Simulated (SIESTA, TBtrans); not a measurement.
# Transport through 2 layers of MgO(001) between Fe(100) leads (relaxed at zero bias, lead layers held), part 4 of 4

Aim: how much does the transmission of 2 layers of MgO(001) between Fe(100) leads (relaxed at zero bias, lead layers held) hang on the level of theory, and what does each level cost? The current runs along the third cell vector; the first and last atoms are layers of the leads.

SIESTA 5.4.2 and TBtrans 5.4.2; PBE, numerical atomic orbitals (DZP), PseudoDojo norm-conserving files converted to PSML; other levels are named step by step (the session's first sound run).

So far, conductance (G₀): step 5 (T(E) at 0 V, case PBE, DZP, periodic) 0.0505.

## (7) Transmission at zero bias, case basis SZP

This step: PBE, numerical atomic orbitals (SZP), PseudoDojo norm-conserving files converted to PSML; Hamiltonian of the periodic cell between leads' self-energies (TBtrans 5.4.2).

File TBT.fdf:

```
TS.Voltage 0 eV
TBT.HS DEV.TSHS
%block TBT.k
  18 0 0 0.0
  0 18 0 0.0
  0 0 1 0.0
%endblock TBT.k
%block TBT.Contour.line
  from -1.02 eV to 1.02 eV
  delta 0.04 eV
  method mid-rule
%endblock TBT.Contour.line
TBT.T.Bulk true
TBT.DOS.Gf true
TBT.T.Eig 0
TBT.Elecs.Eta 0.0001 eV
%include DEV.fdf
```

Command:

```sh
OMP_NUM_THREADS=1 mpirun -n 4 tbtrans TBT.fdf > szp.tbt0.out
```

Log:

```text
[set-up: chosen lines alone; mixer, timer, moment and ruler lines and repeats of a warning are left out throughout]
                           *  WELCOME TO TBtrans  *
reinit: Reading from file TBT.fdf
reinit: System Label: DEV
tbt: Number of transport k-points = 164
tbt: Electronic temperature (reference)             =  300.0000 K
tbt: No applied bias
tbt:           >> Electrodes <<
tbt: >> Left
tbt:   Chemical shift                               =    0.000000 eV
tbt:   Electronic temperature                       =  300.000000 K
[...]
Left principal cell is perfect!
 Right principal cell is perfect!
Region (8): [A]-device
  [ 7 -- 14 ]
  [ 1 -- 6 ]
  [ 15 -- 20 ]
  [ 10 -- 14 ]
Region (3): [TRI] device region
tbt: [memory] sum of electrode and sparse: 5.983 MB
tbt: Estimated file size of DEV.TBT_UP.nc: 7.827 MB
[...]
Currents (ensure entire Fermi function window):
Left -> Right, V [V] / I [A]:  0.00000     V /  0.00000     A
Left -> Right, V [V] / P [W]:  0.00000     V /  0.00000     W
[...]
tbt: Estimated file size of DEV.TBT_DN.nc: 7.827 MB
[...]
Currents (ensure entire Fermi function window):
Left -> Right, V [V] / I [A]:  0.00000     V /  0.00000     A
Left -> Right, V [V] / P [W]:  0.00000     V /  0.00000     W
```

It took 6.4 min on 4 MPI ranks of Intel Xeon Platinum 8259CL at 2.50GHz (Skylake/Cascade Lake), shared host; peak memory 0.28 GiB.

Numbers from this step:

* transmission of spin up: 0.06956
* transmission of spin down: 0.04245
* open channels, spin up: 2.047
* open channels, spin down: 0.6721
* conductance: 0.05295 G₀
* conductance per area: 5.12e13 S/m²

Each spin. The transmission by energy, zero at the Fermi level:

| energy (eV) | up | down |
| --- | --- | --- |
| -1.000 | 0.0981 | 0.0301 |
| -0.960 | 0.100 | 0.0294 |
| -0.920 | 0.100 | 0.0282 |
| -0.880 | 0.0966 | 0.0283 |
| -0.800 | 0.0935 | 0.0350 |
| -0.760 | 0.101 | 0.0395 |
| -0.720 | 0.0896 | 0.0379 |
| -0.640 | 0.0859 | 0.0339 |
| -0.600 | 0.0845 | 0.0282 |
| -0.520 | 0.0800 | 0.0143 |
| -0.440 | 0.0787 | 0.00549 |
| -0.400 | 0.0828 | 0.00366 |
| -0.360 | 0.0775 | 0.00258 |
| -0.320 | 0.111 | 0.00196 |
| -0.240 | 0.0741 | 0.00123 |
| -0.160 | 0.0722 | 0.00204 |
| -0.120 | 0.0711 | 0.00682 |
| -0.040 | 0.0697 | 0.0657 |
| 0.000 | 0.0696 | 0.0424 |
| 0.040 | 0.0688 | 0.0130 |
| 0.120 | 0.0673 | 4.8e-4 |
| 0.160 | 0.0671 | 0.00608 |
| 0.240 | 0.0665 | 5.7e-4 |
| 0.320 | 0.0663 | 7.2e-4 |
| 0.360 | 0.0663 | 8.8e-4 |
| 0.440 | 0.0663 | 0.00142 |
| 0.520 | 0.0661 | 0.00165 |
| 0.600 | 0.0658 | 0.00388 |
| 0.640 | 0.0654 | 0.00198 |
| 0.720 | 0.0654 | 0.00182 |
| 0.800 | 0.0647 | 0.00388 |
| 0.880 | 0.0647 | 0.00509 |
| 0.920 | 0.0647 | 0.00701 |
| 1.000 | 0.0643 | 0.0209 |

The conductance is 0.0529 G0, 4.8 % over that of the case PBE, DZP, periodic. Per area that is a resistance of 0.0195 Ω µm².

## (8) The ladder of levels

This step: transmission of one junction over levels of basis, functional and code, with cost (SIESTA post-processed).

The levels are set side by side. They share one geometry, unless a row names other leads, so they differ by the settings that each row names.

Times from shared hosts. Ladder, by row:

| level | program | T at E_F, sum over listed spins | conductance (G0) | r.m.s. of T(E) from the first row | core-minutes, all zero-bias steps |
| --- | --- | --- | --- | --- | --- |
| PBE, DZP, periodic | TBtrans | 0.1153 | 0.05052 | 0 | 110.6 |
| basis SZP | TBtrans | 0.112 | 0.05295 | 0.01632 | 58.44 |

1e-10 stands for smaller values and for energies where a level's lead has no channel. Transmission against energy, zero at the Fermi level:

| energy (eV) | PBE, DZP, periodic | basis SZP |
| --- | --- | --- |
| -1.000 | 0.0835 | 0.128 |
| -0.920 | 0.0861 | 0.129 |
| -0.880 | 0.0920 | 0.125 |
| -0.800 | 0.115 | 0.128 |
| -0.720 | 0.123 | 0.127 |
| -0.640 | 0.108 | 0.120 |
| -0.600 | 0.102 | 0.113 |
| -0.520 | 0.0866 | 0.0943 |
| -0.440 | 0.0790 | 0.0842 |
| -0.360 | 0.0761 | 0.0801 |
| -0.320 | 0.0758 | 0.113 |
| -0.240 | 0.0756 | 0.0754 |
| -0.160 | 0.0711 | 0.0743 |
| -0.120 | 0.0708 | 0.0779 |
| -0.040 | 0.102 | 0.135 |
| 0.000 | 0.115 | 0.112 |
| 0.040 | 0.0903 | 0.0818 |
| 0.080 | 0.114 | 0.0847 |
| 0.120 | 0.0667 | 0.0678 |
| 0.160 | 0.0666 | 0.0732 |
| 0.240 | 0.0666 | 0.0671 |
| 0.320 | 0.0668 | 0.0671 |
| 0.360 | 0.0669 | 0.0672 |
| 0.440 | 0.0669 | 0.0677 |
| 0.520 | 0.0671 | 0.0678 |
| 0.600 | 0.0685 | 0.0696 |
| 0.640 | 0.0686 | 0.0674 |
| 0.720 | 0.0686 | 0.0672 |
| 0.800 | 0.0742 | 0.0686 |
| 0.880 | 0.0729 | 0.0697 |
| 0.920 | 0.0724 | 0.0717 |
| 1.000 | 0.0767 | 0.0853 |

## (9) Summary of results

```
conductance, PBE, DZP, periodic                                                      : 0.0505 G₀
conductance, basis SZP                                                               : 0.0529 G₀
largest force component left on a free atom in the relaxation shown, at its settings : 0.0827 eV/Å
```

The conductance is 0.0505 G0 by PBE, DZP, periodic and spans 0.0505 (PBE, DZP, periodic) to 0.0529 G0 (basis SZP) over the 2 levels of the ladder counted here; side tests aren't counted. So the choice hardly matters here. In the case PBE, DZP, periodic the junction passes 3.6 % of what the lead's channels allow. Its spin polarisation (up − down)/(up + down) at the Fermi level is 16 %, and it runs from 16 to 81 % within 0.08 eV. Among rungs that give a conductance the cost spans 58 to 111 core-minutes on shared hosts, where costs within about 30 % count as alike and the number of cycles enters too; among the ladder's rungs the cheapest within 10 % of the conductance by PBE, DZP, periodic is basis SZP, a match at the Fermi level that need not hold over the whole curve. In the case basis SZP T(E), summed over spins, doesn't run one way near the Fermi level; it lies from 0.082 to 0.14 within 0.08 eV. The transverse mesh and the energy step were not refined, so the conductance is not shown to be converged. The barrier is strained to the lead's lattice, with one termination and registry; semilocal functionals give it too small a gap. Of the session's 8 records, 1 is not shown: repeated electrode runs and relaxations, cycles of the same form as earlier ones, some side tests of settings, or summaries that rest on unsound runs.

[Logs are printed without paths, hosts, clocks, repeated set-up lines and the standing remarks that a program may print on its own settings, such as how far it seeks lower states.]

[Hosts, paths, dates, database ids (printed as entryN), source tags and the programs' standing remarks are cut or masked in the printed files.]

[The hand estimate by Mott's formula is printed only where it lies within 25 % of the full integral.]
